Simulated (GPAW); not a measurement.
Some values are withheld and marked by numbers in brackets.

Screening of a field by 1T-VSeTe monolayer. The cell holds 3 atoms: 1 Te, 1 V and 1 Se. Its edges and angles: a = 3.489 Å, b = 3.489 Å, c = 21.293 Å, α = 90.0°, β = 90.0°, γ = 120.0°. Vacuum lies along c. The calculation used GPAW, PAW setups; slab in vacuum (and 2 further levels or steps) in GPAW 26.7.0, with mode pw, cutoff 400 eV, PBE, k mesh (9, 9), fermi-dirac smearing, smearing width 0.05 eV, nbands 160, dipole on, probe 6.8 Å, vac 9 Å, collinear spin, starting moments 0 1 0 μB in one of its runs. The work function, upper and lower face is 5.029 and 4.499 eV. The dipole along the normal is -0.0310 e Å. The induced dipole per field is [1] and the out-of-plane polarisability per area, α/(ε0 A) is 5.76 Å. It took 10 runs, 45 min in all on 1 thread of Arm Neoverse V1, shared host (the runs of this entry). The relaxation of atoms and cell ran in a fully periodic cell without the dipole layer, so the atoms of this polar layer felt a small spurious field. One magnetic start was tried; another order may lie lower. The layer's cell and atoms come from the relaxation; spin-orbit coupling and temperature are left out.

```
Te V Se
1.0
     3.48872    0.00000    0.00000
    -1.74436    3.02132    0.00000
     0.00000    0.00000   21.29280
Te V Se
1 1 1
Direct
  0.66667 0.33333 0.42268
  0.00000 0.00000 0.50869
  0.33333 0.66667 0.57732
```

Fill in the bracketed values.

[1] induced dipole per field (1T-VSeTe monolayer): 0.336 e Å per V/Å. The field induces 0.336 e Å per V/Å, a polarisable thickness α/(ε0 A) of 5.76 Å beside 3.29 Å between the outermost nuclei. A perfect conductor would give the distance between its two image planes; a dielectric of thickness t gives t(1 - 1/ε).

[Logs are printed without paths, hosts, clocks, repeated set-up lines and the standing remarks that a program may print on its own settings, such as how far it seeks lower states.]

[Hosts, paths, dates, database ids (printed as entryN), source tags and the programs' standing remarks are cut or masked in the printed files.]
